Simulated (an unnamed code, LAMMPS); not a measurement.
# A frame of glassy nearly rigid 62ZrO2-38SiO2 (mol %) from 1800 K, run at 900 K (78 atoms): a short ab initio trajectory, part 3 of 3

Aim: follow a frame of glassy nearly rigid 62ZrO2-38SiO2 (mol %) from 1800 K, run at 900 K (78 atoms) for a short time with forces from DFT, then look at structure and electrons in the last frame.

unnamed code; Kohn-Sham DFT, PBEsol, PAW (set soft_2), plane waves.

The cell: 16 Zr, 10 Si and 52 O. The network of bonds at the start is that of the classical potential that made the cell. The cell was made at 1800 K but the dynamics is set to 900 K: the trajectory isn't one at 1800 K. Sampling is at Γ alone, for a cell whose shortest periodic width is 10 Å.

So far, density (g/cm³): step 4 (structure statistics late in the run) 3.93.

## (5) Single point at the last frame (continued)

Valence density in the bc plane at fractional x = 0.426, with atoms of Zr and Si and O within 0.2 Å of it. It is the smooth field of the valence electrons, not physical close to the nuclei.

Ten even steps from '_' (0.0 e/Å³) to '@' (6.7 e/Å³), each cell a mean:
```
________________________________________________::##%%++..
____________________________::::..________________::--::..
__________________________::**##--________________________
..::..____________________::**##--________________________
==**--..____________________..::..______________________..
++##==..______________________..::::..__________________..
..::..________________________--++++--..__________________
__________....____....______..==++++==..__________________
______..--==--......__________::====::____________________
..____..==++++::________________....______________________
**==....::==--..________________________________________--
@@**::________________________________________________..++
==--..__________________________________________________::
__________________________________________________________
________________________________......________....________
::..__________________________..--++++::____..::..____..::
--..______..__________________..++++++==..____....____..--
....______....________________..--++==::________________..
__________________________________....____________________
__________________::++--..__________..::..________________
________________..++@@##::________..==%%++..______________
__________________--**==..________..++@@**::______________
____________________..______________..::::________....____
________________________________________________::++**--..
```
Columns run along b (10.3 Å), rows up along c (10.3 Å). Atoms in or near the plane, at fractional coordinates: Zr at (0.61, 0.31), Si at (0.04, 0.93), O at (0.36, 0.13), O at (0.67, 0.11), O at (0.01, 0.52), O at (0.51, 0.87), O at (0.90, 0.98).

Mean Löwdin charges: O -0.69, Si +1.64, Zr +1.46 e (they miss 0.74 % of the electrons, so they add up to more than the cell's charge). The largest share in the top eV of filled states is O p (95 % of the projected weight), and in the lowest eV of empty states Zr d (80 % of the projected weight).

The surroundings of O71, which has 4 bonded neighbours where the commonest count for O is 2, nearest first, numbered as they follow in the input and with coordinates relative to it.

```
atom      x      y      z  distance (Å)  bonds  Löwdin charge (e)     Fx     Fy  Fz (eV/Å)
 O71   0.00   0.00   0.00          0.00      4              -0.61   0.68  -1.52      -0.70
 Zr3  -1.40   1.19   0.38          1.88      5               1.36  -0.58   2.67       1.62
Zr11   0.83  -0.22   1.94          2.12      6               1.42   1.71   1.41       0.69
 O38  -1.64  -1.37  -1.39          2.56      3              -0.67   0.28   1.05      -0.61
Zr12  -0.48  -2.55  -0.08          2.59      6               1.36   1.52   1.23      -0.89
 O67   1.96   1.49   0.85          2.61      2              -0.83  -3.93  -0.36       1.94
 Zr4  -0.43  -0.05  -2.57          2.61      6               1.45   0.36   0.67       0.21
 O73  -0.74   0.90   2.46          2.73      3              -0.61  -0.38  -0.28      -1.81
 O77  -0.05  -2.07   1.88          2.80      3              -0.63  -1.53  -1.03       0.11
 O39  -1.65   1.80  -1.60          2.92      3              -0.74  -0.35   0.05      -0.80
 O61   1.48  -2.51  -0.46          2.95      2              -0.63  -0.03   0.47       0.17
 O46  -2.83   0.08   0.97          2.99      2              -0.62  -1.23  -0.69      -0.86
 O33   1.26   1.27  -2.86          3.38      3              -0.66  -0.94  -2.45      -1.21
```

The column of bonds counts only the pairs O-Zr within 2.83 Å, O-Si within 2.16 Å; other neighbours, such as metal atoms beside each other in a compound, aren't counted, and periodic images can show an atom twice.

## (6) What came out

| Property | Result |
| --- | --- |
| mean temperature, second half | 1025 K |
| temperature swing, second half | 74.51 K |
| slope of the conserved energy against time, by least squares | -0.5146 meV/atom/ps |
| free energy per atom | -1301.6820 eV/atom |
| pressure | -5.447 GPa |
| r.m.s. force component | 1.356 eV/Å |
| gap (highest filled to lowest empty level) | 2.408 eV |
| wall time of the 2 DFT runs | 36 min |

What this shows: Over the second half of 255 fs the temperature averages 1025 K with swings of 75 K r.m.s. The conserved energy stays within 0.32 meV/atom, peak to peak. The count of bonds goes from 131 in the first frame to 129 in the last, by one set of cutoffs: 4 pairs passed out of them and 2 came within. The run spans 0.26 ps, too short for its means to be equilibrium values. With the cutoffs above, 54 % of O atoms have 2, all Si atoms have 4 and 62 % of Zr atoms have 6 bonded neighbours. Counting bonds to Si alone, not to Zr, 15 % of the oxygens join two of these atoms and 46 % one; 38 % join none. The highest filled and lowest empty levels differ by 2.41 eV (at Γ alone); a semilocal functional tends to put such gaps too low. In a disordered cell it changes from sample to sample, and tail or defect levels can set it.

What to keep in mind: The starting topology of bonds comes from the classical model; in DFT 4 of its 131 bonded pairs passed out of the cutoffs and 2 came within them. The pressure of -5.4 GPa is that of one thermal frame at a volume set beforehand, without the kinetic term.

Wall times in the study that this comes from, which may hold more runs than are used here (Zr8Si5O26, 78 atoms), on shared hosts:

| program | run | level | k-mesh | cutoff | hardware | wall time |
| --- | --- | --- | --- | --- | --- | --- |
| unnamed code | dynamics of 255 steps | PBEsol | 1×1×1 | 420 eV | 4 threads of Arm Neoverse V2 | 36 min |
| unnamed code | SCF and DOS | PBEsol | 1×1×1 | 420 eV | 4 threads of Arm Neoverse V2 | 21 s |

[Logs are printed without paths, hosts, clocks, repeated set-up lines and the standing remarks that a program may print on its own settings, such as how far it seeks lower states.]

[Hosts, paths, dates, database ids (printed as entryN), source tags and the programs' standing remarks are cut or masked in the printed files.]
